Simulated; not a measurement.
# Stack of 1T-VSe2 under blue phosphorene, upper layer turned by 180° in a perpendicular field

What dipole does a perpendicular field induce in the stack of 1T-VSe2 under blue phosphorene, upper layer turned by 180°? A positive field points along +c.

Method: plane-wave DFT, RPBE+U-D3(BJ), built-in PAW.

## 1. The structure

The cell holds 5 atoms: 2 Se, 1 V and 2 P. Cell: a = 3.305 Å, b = 3.305 Å, c = 25.882 Å, α = 90.0°, β = 90.0°, γ = 120.0°. Regions: layer 1: 1T-VSe2, 3 atoms (2 Se and 1 V); layer 2: blue phosphorene, 2 atoms (2 P). Vacuum lies along c.

Coordinates:

```cif
data_structure
_symmetry_space_group_name_H-M 'P 1'
_symmetry_Int_Tables_number 1
_cell_length_a 3.3050
_cell_length_b 3.3050
_cell_length_c 25.8818
_cell_angle_alpha 90.000
_cell_angle_beta 90.000
_cell_angle_gamma 120.000
_cell_volume 244.83
loop_
_atom_site_label
_atom_site_type_symbol
_atom_site_fract_x
_atom_site_fract_y
_atom_site_fract_z
_atom_site_occupancy
Se1 Se 0.66667 0.33333 0.34774 1
V2 V 0.00000 0.00000 0.41519 1
Se3 Se 0.33333 0.66667 0.48265 1
P4 P 0.66667 0.33333 0.60435 1
P5 P 0.00000 0.00000 0.65226 1
```

## 2. Relaxing the slab

The starting cell is a guess, so the in-plane lattice and the atoms are relaxed first, with the slab cut off from its images along the normal. The program lengthens the vector along the normal by itself, so c and the volume that it reports differ from the typed ones.

Contents of input.yaml:

```yaml
crystal:
  lattice:
    - [3.305, 0.0, 0.0]
    - [-1.6525, 2.8622139595, 0.0]
    - [0.0, 0.0, 25.881766888]
  atoms:
    - { symbol: Se, position: [0.6666666667, 0.3333333333, 0.3477351465] }
    - { symbol: V, position: [0.0, 0.0, 0.4151912615], spin: 1.0 }
    - { symbol: Se, position: [0.3333333333, 0.6666666667, 0.4826473765] }
    - { symbol: P, position: [0.6666666667, 0.3333333333, 0.6043546778] }
    - { symbol: P, position: [0.0, 0.0, 0.6522648535] }
  periodic: [true, true, false]
magnetization:
  spin_polarized: true
kpoints:
  mp_grid: { grid: [12, 12, 1] }
hamiltonian:
  xc: rpbe
  dispersion: d3bj
  hubbard: { sites: [{ species: V, l: d, u_eff: 2.0 }] }
scf:
  occupations: { method: fermi_dirac, width: 0.05 }
  convergence: { dr2_threshold: 1.0e-09 }
relax:
  f_tol: 0.004
  max_steps: 90
  cell: {}
output:
  write_potential: true
  write_density: true
  volumetric_format: npy
```

Run with:

```console
$ dft run input.yaml --threads 4 --pin off --max-ram 6144MiB --backend cpu --events-out ev --progress --plain --runs-dir out
```

Numbers of over 12 decimals in the logs are rounded to 6 here.

The program printed:

```text
Warning: crystal.periodic: the lattice vector that does not repeat stood 0.000° off the slab's normal, 25.882 Å along it as the deck builds it. The run solves the slab on a vector along the normal, 39.564 Å long, with every atom where it was (on the deck's vector they left 18.00 Å outside them, and the widest stretch free of ions among them is 3.15 Å). A fractional position that the run reports is one of the run's ce [...]
Warning: relax.cell: scf.convergence.dr2_threshold = 1e-9 eV is looser than the 1.56368455457e-10 eV advised for a relaxation that steers and ends on the stress (1e-10 eV for each atom of the cell: 5, times the square of relax.cell.stress_2d_tol = 0.05 N/m over 17.9 Å (the atoms' height at the walk's start and 5 Å past either face), 2.796e-2 GPa, over a crystal's default 0.05). What an SCF threshold leaves in a stress goes as its square root, and in the free energy as the threshold itself, and one threshold admits the most on a small cell: [figures from the program's tests cut] Set scf.convergence.dr2_threshold to 1.56368455457e-10 eV or tighter. [rest of the remark cut]
crystal.periodic: the lattice vector that does not repeat stood 0.000° off the slab's normal, 25.882 Å along it as the deck builds it. The run solves the slab on a vector along the normal, 39.564 Å long, with every atom where it was (on the deck's vector they left 18.00 Å outside them, and the widest stretch free of ions among them is 3.15 Å). A fractional position that the run reports is one of the run's cell, which [...]
Se: projections on atomic orbitals take those of the free atom [Ar] 3d10 4s2 4p4, of charge +0.00 (hamiltonian.pseudopotentials.projection_atoms); the dataset's partial waves leave at most 2.3e-6 of an orbital's norm unspanned inside its sphere
V: projections on atomic orbitals take those of the free atom [Ne] 3s2 3p6 3d3 4s2, of charge +0.00 (hamiltonian.pseudopotentials.projection_atoms); the dataset's partial waves leave at most 5.8e-7 of an orbital's norm unspanned inside its sphere
P: projections on atomic orbitals take those of the free atom [Ne] 3s2 3p3, of charge +0.00 (hamiltonian.pseudopotentials.projection_atoms); the dataset's partial waves leave at most 1.0e-7 of an orbital's norm unspanned inside its sphere
Engine: dft, aarch64-unknown-linux-gnu
Pseudopotentials: kind: paw
Pseudopotential: Se, paw, valence charge 16, recommended cutoff 420 eV (normal), Se.paw
Pseudopotential: V, paw, valence charge 13, recommended cutoff 420 eV (normal), V.paw
Pseudopotential: P, paw, valence charge 5, recommended cutoff 420 eV (normal), P.paw
Functional definition: RPBE
  parameter kappa = 0.804
  parameter beta = 0.066725
  exchange = rpbe_x(kappa = kappa, mu = beta*pi^2/3)
  correlation = pbe_c(beta = beta)
Crystal: 5 atoms, lattice volume = 374.256 Å³
Basis set: ecut = 420 eV, 7453 PW (Γ), exchange–correlation on 48×48×540 points (8 copies of the dense FFT grid, shifted against one another)
Bands: 34, of which v1, the nominal top of the filled ones, is band 28 counted from 1 (27 counted from 0)
Symmetry: 6 space group operations
Space group: P3m1 (ITA 156), of the structure as read, at distance tolerance 7.2e-5 Å
Magnetic group: BNS 156.49 (UNI 1279), of the structure as read, at distance tolerance 7.2e-5 Å
k-points: 19 of 144 (time reversal used)
Non-local potential: Se, projectors of the file, l = 0: 2, l = 1: 2, l = 2: 3, l = 3: 1
Non-local potential: V, projectors of the file, l = 0: 3, l = 1: 2, l = 2: 3, l = 3: 1
Non-local potential: P, projectors of the file, l = 0: 2, l = 1: 2, l = 2: 2
PAW form: soft (Blöchl's): semilocal exchange-correlation on the pseudo side does not see the compensation charge
PAW frozen core: Se, regenerated for the run's functional, and the local potential with it (the file was generated under x = pbe(κ = 0.804, μ = 0.219515), c = pbe(β = 0.066725))
PAW frozen core: V, regenerated for the run's functional, and the local potential with it (the file was generated under x = pbe(κ = 0.804, μ = 0.219515), c = pbe(β = 0.066725))
PAW frozen core: P, regenerated for the run's functional, and the local potential with it (the file was generated under x = pbe(κ = 0.804, μ = 0.219515), c = pbe(β = 0.066725))
PAW one-centre angular grid: Se, 590 points (default); XC on 64 Gauss nodes
PAW one-centre angular grid: V, 590 points (default); XC on 64 Gauss nodes
PAW one-centre angular grid: P, 110 points (default); XC on 64 Gauss nodes
Starting moments: Σ|m| = 1 μB on 1 of 5 sites
Initial wavefunctions: pseudopotential atomic-orbital guess
Functional: x = rpbe, c = pbe(β = 0.066725)
SCF iter   1: F=—  HF=-15392.509193 eV  |F-HF|=—  |Δ(HF+E_count)|=         —  Δρ=1.04e-2 (↑8.97e-3 ↓1.04e-2)  dr2=2.03e0  dr2_m=2.21e-2  M=0.846 μB ∫|m|=1.303 μB  β_m=1.00  ethr=3.10e-3  ⟨swp⟩=13.2  Hψ=8126  notcnv=0
preconditioner: auto → none  [metal: Δε(μ)=0.166 eV  Ē_g=7.527 eV  σ=0.050 eV  W_gap=0.48  n_scr=24 (ndim 8)  ℏωp=10.0 eV  f_vac=0.700  D(μ)=1.26/eV (n_scr^D=8)  sad-step TF]
SCF iter   2: F=—  HF=-15392.458064 eV  |F-HF|=—  |Δ(HF+E_count)|=   5.11e-2  Δρ=8.45e-3 (↑8.45e-3 ↓6.35e-3)  dr2=2.64e0  dr2_m=4.11e-2  M=0.957 μB ∫|m|=1.599 μB  β_m=1.00  ethr=3.10e-3  ⟨swp⟩=2.6  Hψ=2003  notcnv=0  defer=9
preconditioner: auto → Resta (q_TF=auto, 1.982 Å⁻¹)  ε∞=2.8  [insulator: Δε(μ)=0.143 eV  Ē_g=7.356 eV  σ=0.050 eV  W_gap=0.59  n_scr=24 (ndim 8)  ℏωp=10.0 eV  f_vac=0.700  D(μ)=1.21/eV (n_scr^D=8)  ε∞_Penn≈2.8  vacuum switching on, ρ_ref=3.9e-3 e/Å³]
spin=Collinear: Resta preconditioning applied to the charge; magnetization (m = ρ↑ − ρ↓) channel mixes plain (no charge-response kernel on spin).
SCF iter   3: F=—  HF=-15392.370739 eV  |F-HF|=—  |Δ(HF+E_count)|=   8.73e-2  Δρ=7.12e-3 (↑6.97e-3 ↓7.12e-3)  dr2=1.18e0  dr2_m=1.45e-3  M=0.992 μB ∫|m|=1.675 μB  β_m=1.00  ethr=3.10e-3  ⟨swp⟩=3.5  Hψ=2575  notcnv=0  defer=13
SCF iter   4: F=—  HF=-15392.306147 eV  |F-HF|=—  |Δ(HF+E_count)|=   6.46e-2  Δρ=4.91e-3 (↑2.47e-3 ↓4.91e-3)  dr2=3.64e-1  dr2_m=1.68e-2  M=1.109 μB ∫|m|=1.864 μB  β_m=1.00  ethr=2.14e-3  ⟨swp⟩=2.8  Hψ=2039  notcnv=0  defer=18
SCF iter   5: F=—  HF=-15392.332677 eV  |F-HF|=—  |Δ(HF+E_count)|=   2.65e-2  Δρ=3.89e-3 (↑3.89e-3 ↓2.43e-3)  dr2=5.50e-2  dr2_m=2.60e-2  M=1.260 μB ∫|m|=2.048 μB  β_m=1.00  ethr=6.61e-4  ⟨swp⟩=2.7  Hψ=1871  notcnv=0  defer=18
SCF iter   6: F=—  HF=-15392.369856 eV  |F-HF|=—  |Δ(HF+E_count)|=   3.72e-2  Δρ=1.94e-3 (↑1.94e-3 ↓7.78e-4)  dr2=3.40e-2  dr2_m=5.49e-3  M=1.319 μB ∫|m|=2.158 μB  β_m=1.00  ethr=1.00e-4  ⟨swp⟩=3.1  Hψ=2704  notcnv=0  defer=20
[...]
SCF iter   5: F=—  HF=-15393.852521 eV  |F-HF|=—  |Δ(HF+E_count)|=   1.24e-6  Δρ=9.29e-6 (↑9.29e-6 ↓4.03e-6)  dr2=6.18e-7  dr2_m=9.23e-8  M=0.856 μB ∫|m|=1.320 μB  ethr=4.80e-8  ⟨swp⟩=1.9  Hψ=7937  notcnv=0
SCF iter   6: F=—  HF=-15393.852522 eV  |F-HF|=—  |Δ(HF+E_count)|=   2.80e-7  Δρ=1.45e-6 (↑1.38e-6 ↓1.45e-6)  dr2=4.99e-8  dr2_m=1.03e-9  M=0.856 μB ∫|m|=1.321 μB  ethr=1.12e-9  ⟨swp⟩=1.9  Hψ=9422  notcnv=0
SCF iter   7: F=—  HF=-15393.852522 eV  |F-HF|=—  |Δ(HF+E_count)|=   1.70e-9  Δρ=3.80e-7 (↑3.80e-7 ↓2.51e-7)  dr2=3.42e-9  dr2_m=5.07e-11  M=0.856 μB ∫|m|=1.322 μB  ethr=9.08e-11  ⟨swp⟩=1.8  Hψ=8465  notcnv=0
SCF iter   8: F=—  HF=-15393.852522 eV  |F-HF|=—  |Δ(HF+E_count)|=  3.42e-10  Δρ=1.32e-7 (↑1.32e-7 ↓1.10e-7)  dr2=1.34e-9  dr2_m=1.32e-11  M=0.856 μB ∫|m|=1.322 μB  ethr=6.22e-12  ⟨swp⟩=2.0  Hψ=8646  notcnv=0
SCF iter   9: F=-15393.852522 eV  HF=-15393.852522 eV  |F-HF|=1.09e-11  |Δ(HF+E_count)|=  1.69e-10  Δρ=4.20e-8 (↑2.81e-8 ↓4.20e-8)  dr2=1.29e-11  dr2_m=2.65e-12  M=0.856 μB ∫|m|=1.322 μB  ethr=1.82e-12  ⟨swp⟩=2.0  Hψ=6946  notcnv=0
SCF iter  10: F=-15393.852522 eV  HF=-15393.852522 eV  |F-HF|=3.93e-10  |Δ(HF+E_count)|=    0.00e0  Δρ=4.32e-8 (↑2.87e-8 ↓4.32e-8)  dr2=1.58e-11  dr2_m=2.72e-12  M=0.856 μB ∫|m|=1.322 μB  ethr=1.00e-12  ⟨swp⟩=1.8  Hψ=7544  notcnv=0
SCF 2 converged in 10 iterations: F = -15393.852522 eV  dr2 = 1.58e-11
SCF iter   1: F=—  HF=-15393.590121 eV  |F-HF|=—  |Δ(HF+E_count)|=         —  Δρ=6.94e-3 (↑6.94e-3 ↓4.05e-4)  dr2=1.05e-1  dr2_m=3.84e-2  M=0.803 μB ∫|m|=1.160 μB  ethr=1.82e-6  ⟨swp⟩=1.3  Hψ=33429  notcnv=0
preconditioner: auto → none  [metal: Δε(μ)=0.075 eV  Ē_g=8.717 eV  σ=0.050 eV  W_gap=0.35  n_scr=24 (ndim 8)  ℏωp=10.6 eV  f_vac=0.743  D(μ)=1.10/eV (n_scr^D=8)]
SCF iter   2: F=—  HF=-15393.862470 eV  |F-HF|=—  |Δ(HF+E_count)|=         —  Δρ=1.64e-3 (↑1.64e-3 ↓7.84e-4)  dr2=3.26e-1  dr2_m=8.84e-4  M=0.835 μB ∫|m|=1.254 μB  ethr=1.82e-6  ⟨swp⟩=2.0  Hψ=20338  notcnv=0
SCF iter   3: F=—  HF=-15393.852631 eV  |F-HF|=—  |Δ(HF+E_count)|=   9.84e-3  Δρ=9.98e-5 (↑9.98e-5 ↓9.18e-5)  dr2=2.75e-3  dr2_m=5.22e-6  M=0.858 μB ∫|m|=1.324 μB  ethr=1.82e-6  ⟨swp⟩=2.0  Hψ=8587  notcnv=0
SCF iter   4: F=—  HF=-15393.852519 eV  |F-HF|=—  |Δ(HF+E_count)|=   1.13e-4  Δρ=4.88e-5 (↑4.88e-5 ↓2.43e-5)  dr2=9.31e-5  dr2_m=9.52e-7  M=0.857 μB ∫|m|=1.323 μB  ethr=1.82e-6  ⟨swp⟩=1.3  Hψ=6339  notcnv=0
SCF iter   5: F=—  HF=-15393.852521 eV  |F-HF|=—  |Δ(HF+E_count)|=   2.66e-6  Δρ=5.34e-6 (↑5.34e-6 ↓4.33e-6)  dr2=2.54e-6  dr2_m=1.70e-8  M=0.856 μB ∫|m|=1.322 μB  ethr=1.69e-7  ⟨swp⟩=1.6  Hψ=6452  notcnv=0
SCF iter   6: F=—  HF=-15393.852522 eV  |F-HF|=—  |Δ(HF+E_count)|=   2.86e-7  Δρ=2.76e-6 (↑2.76e-6 ↓1.60e-6)  dr2=3.91e-7  dr2_m=5.20e-9  M=0.856 μB ∫|m|=1.322 μB  ethr=4.61e-9  ⟨swp⟩=1.9  Hψ=8321  notcnv=0
SCF iter   7: F=—  HF=-15393.852522 eV  |F-HF|=—  |Δ(HF+E_count)|=   9.39e-9  Δρ=1.03e-6 (↑1.03e-6 ↓7.45e-7)  dr2=2.68e-8  dr2_m=1.20e-9  M=0.856 μB ∫|m|=1.322 μB  ethr=7.10e-10  ⟨swp⟩=1.9  Hψ=8019  notcnv=0
SCF iter   8: F=—  HF=-15393.852522 eV  |F-HF|=—  |Δ(HF+E_count)|=   1.15e-8  Δρ=2.81e-7 (↑2.81e-7 ↓2.42e-7)  dr2=2.59e-9  dr2_m=4.01e-11  M=0.856 μB ∫|m|=1.322 μB  ethr=4.87e-11  ⟨swp⟩=2.0  Hψ=9081  notcnv=0
SCF iter   9: F=—  HF=-15393.852522 eV  |F-HF|=—  |Δ(HF+E_count)|=  2.67e-10  Δρ=1.71e-7 (↑1.71e-7 ↓1.41e-7)  dr2=1.20e-9  dr2_m=1.06e-11  M=0.856 μB ∫|m|=1.322 μB  ethr=4.70e-12  ⟨swp⟩=2.0  Hψ=8897  notcnv=0
SCF iter  10: F=-15393.852522 eV  HF=-15393.852522 eV  |F-HF|=8.91e-11  |Δ(HF+E_count)|=  7.64e-11  Δρ=5.20e-8 (↑5.20e-8 ↓2.60e-8)  dr2=2.61e-11  dr2_m=2.55e-12  M=0.856 μB ∫|m|=1.322 μB  ethr=1.82e-12  ⟨swp⟩=1.6  Hψ=7528  notcnv=0
SCF iter  11: F=-15393.852522 eV  HF=-15393.852522 eV  |F-HF|=2.18e-11  |Δ(HF+E_count)|=  2.91e-11  Δρ=5.06e-8 (↑5.06e-8 ↓2.58e-8)  dr2=2.32e-11  dr2_m=2.54e-12  M=0.856 μB ∫|m|=1.322 μB  ethr=1.00e-12  ⟨swp⟩=1.7  Hψ=8412  notcnv=0
SCF 3 converged in 11 iterations: F = -15393.852522 eV  dr2 = 2.32e-11
a single-point calculation of the run's input, under the relaxation's own `scf.mixing.negative_modes` where the relaxation goes by `scf.lower_state_search: light` itself or types `scf.max_iter`, was made at the relaxed geometry, from the atoms, in 60 SCF iterations in all. It converged -0.0 meV from the relaxation's final energy, with moments (-0.08, 0.90, -0.06, -0.01, -0.01 Bohr magnetons, atom by atom), which does not count as lower, and the relaxation's result stands. No further magnetic order was relaxed to its end, and one can end lower (see `relax.adjacent_minimum`).
SCF converged after 8 iterations
Magnetization: 0.8564 μB (27.9282 up, 27.0718 down)
Absolute magnetization: 1.3129 μB (∫|ρ↑−ρ↓|, with the PAW one-centre terms)
Spin contamination: 0.1176 ħ² per cell (⟨S²⟩ above its minimum at these occupations)
Per-site moments (μB) at R_I (Å): [(-0.077200, 0.997581), (0.899066, 0.992262), (-0.058451, 0.992262), (-0.012467, 0.900416), (-0.00665128, 0.900416)]
Free energy (F): -15393.852522 eV
Harris-Foulkes:  -15393.852522 eV  (|F-HF|=9.20e-10)
Internal energy: -15393.843828 eV  (E = F + TS)
E sigma→0 (E₀):  -15393.848175 eV
Entropy (-TS):   -0.008693 eV (-1.739 meV/atom)
Fermi energy:    -4.556111 eV
--- Per-component energies (eV) ---
  E_band       = -1750.053532
  E_kinetic    = 730.462288
  E_local      = -249777.408217  (includes V_loc(G=0)·N_el)
  E_nonlocal   = -1172.801132
  E_hartree    = 124366.492969
  E_xc         = -469.311222
  E_vxc        = -492.389704  (∫ρ·V_xc dr)
  E_hubbard    = 2.225642  (on-site DFT+U / exact-exchange correction)
  E_vhub       = 0.389490  (the Hubbard potential's part of the band-sum identity)
  E_paw        = -6096.622643  (= ΣΔE_a)
  E_vpaw       = 228.709242  (= ΣTr[D̂ρ^β])
  E_aug_tail   = -0.000826  (compensation charges beyond the density's cutoff)
  E_ewald      = 117034.507579
  E_disp       = -10.726117  (pairwise vdW)
  E_core_change = -0.662150  (= ΣΔE_core)
  E_smearing   = -0.008693  (= −TS)
  E_closure    = -0.000000  (closes the sum)
  Σ components = -15393.852522   (vs F -15393.852522, Δ=0.00e0)
--- Forces (eV/Å), atoms counted from 1 ---
  atom   1  Se     0.00000000     0.00000000    -0.00085671
  atom   2  V     -0.00000000    -0.00000000     0.00088445
  atom   3  Se    -0.00000000    -0.00000000     0.00010493
  atom   4  P      0.00000000    -0.00000000    -0.00040741
  atom   5  P      0.00000000     0.00000000     0.00026710
  max |Σ_I F_I| component: 7.64e-6 eV/Å
--- 2D stress c σ (N/m, compression-positive) ---
        0.009009      -0.000000       0.000000
       -0.000000       0.009009      -0.000000
        0.000000      -0.000000       0.000000
  P = ½ c Tr σ = 0.0090 N/m
--- Band table (eV; the first three rows and the last of 38) ---
  k-point 0 ↑: bands = [... 24 lower, -5.7841, -5.4349, -5.4349, -3.7507, -3.7507, -3.0118, -1.8878, -1.8878, ... 2 higher]
  k-point 1 ↑: bands = [... 24 lower, -5.8364, -5.6095, -5.5732, -4.4643, -3.6289, -2.7268, -2.1339, -1.7229, ... 2 higher]
  k-point 2 ↑: bands = [... 24 lower, -6.6361, -5.8445, -5.7220, -5.0463, -3.5894, -3.3675, -2.2631, -1.7267, ... 2 higher]
  k-point 18 ↓: bands = [... 24 lower, -7.6617, -7.5301, -7.2275, -3.5050, -2.6460, -2.6016, -2.5219, -1.5679, ... 2 higher]
  the weakly bound empty levels are not read free of the cell's end (hubbard_term)
--- Relaxed structure (11 steps of the walk, 10 accepted, 1 SCFs on fresh bases) ---
  F+E_penalty+E_count = -15393.85252163 eV   max|allowed force component| = 8.860e-4 eV/Å   (the final SCF, on the basis selected at the relaxed cell)
  cell:  # Å, volume = 333.3615 Å³
    - [3.119212, 0, 0]
    - [-1.559606, 2.701317, 0]
    - [0, 0, 39.563534]
  atoms:
    - { symbol: Se, position: [0.666667, 0.333333, 0.244877] }
    - { symbol: V, position: [-1.7144722275844668e-17, 5.1810407815894504e-17, 0.285675] }
    - { symbol: Se, position: [0.333333, 0.666667, 0.325983] }
    - { symbol: P, position: [0.666667, 0.333333, 0.374589] }
    - { symbol: P, position: [-4.815326664886585e-17, 5.1810407815894504e-17, 0.405767] }
```

Wall time 9.8 min (4 threads of Arm Neoverse V2, shared host); peak memory 2.3 GiB; 39 min of CPU time.

Step by step:

| step | energy less that of the first step (eV) | largest force component (eV/Å) | volume (Å³) |
| --- | --- | --- | --- |
| 1 | 0.0000 | 1.8151 | 374.26 |
| 2 | -0.6467 | 0.7328 | 354.18 |
| 3 | -0.9464 | 0.4177 | 330.29 |
| 4 | -1.0820 | 0.3401 | 323.96 |
| 5 | -1.2379 | 0.3005 | 324.53 |
| 6 | -1.3424 | 0.3441 | 327.08 |
| 7 | -1.1124 | 1.4553 | 362.24 |
| 8 | -1.3504 | 0.4776 | 333.99 |
| 9 | -1.3593 | 0.0167 | 333.57 |
| 10 | -1.3593 | 0.0048 | 333.36 |
| 11 | -1.3593 | 0.0008 | 333.36 |
| 12* | -1.3574 | 0.0009 | 333.36 |
| 12* | -1.3574 | 0.0009 | 333.36 |

Relaxation steps marked * repeat the geometry before them on a plane-wave basis chosen anew for their cell, so energy and pressure can jump there. Relaxation step 7 was tried and not accepted.

| cell as run | before | after | change |
| --- | --- | --- | --- |
| a (Å) | 3.305 | 3.119 | -5.6 % |
| b (Å) | 3.305 | 3.119 | -5.6 % |

The atoms that moved most (Å, along periodic axes as changes of fractional coordinates times the final cell, across vacuum about the mean position):

| atom | dx | dy | dz | length |
| --- | --- | --- | --- | --- |
| P5 | 0.000 | 0.000 | -0.828 | 0.828 |
| P4 | 0.000 | 0.000 | -0.822 | 0.822 |
| Se1 | 0.000 | 0.000 | 0.688 | 0.688 |
| V2 | 0.000 | 0.000 | 0.556 | 0.556 |
| Se3 | 0.000 | 0.000 | 0.405 | 0.405 |

The relaxed structure:

```xyz
5
Lattice="3.1192 0.0000 0.0000 -1.5596 2.7013 0.0000 0.0000 0.0000 39.5635" Properties=species:S:1:pos:R:3
Se    1.5596    0.9004    9.6882
V     0.0000    0.0000   11.3023
Se    0.0000    1.8009   12.8971
P     1.5596    0.9004   14.8200
P     0.0000    0.0000   16.0536
```

Numbers from this step:

```
energy at zero smearing : -15393.8482 eV
total moment            : 0.8564 μB
site moments            : -0.07720, 0.8991, -0.05845, -0.01247, -0.006651 μB
```

Site moment by atom:

| atom | site moment (μB) |
| --- | --- |
| Se1 | -0.077 |
| V2 | 0.899 |
| Se3 | -0.058 |
| P4 | -0.012 |
| P5 | -0.007 |

The lattice constant a goes from 3.305 to 3.119 Å.

[end of part 1 of 3]

[Logs are printed without paths, hosts, clocks, repeated set-up lines and the standing remarks that a program may print on its own settings, such as how far it seeks lower states.]

[Hosts, paths, dates, database ids (printed as entryN), source tags and the programs' standing remarks are cut or masked in the printed files.]

[Maps of the electrostatic potential energy from the program leave out the sawtooth potential of an applied field or a dipole correction, so their vacuum need not be flat; planar profiles and work functions include it.]
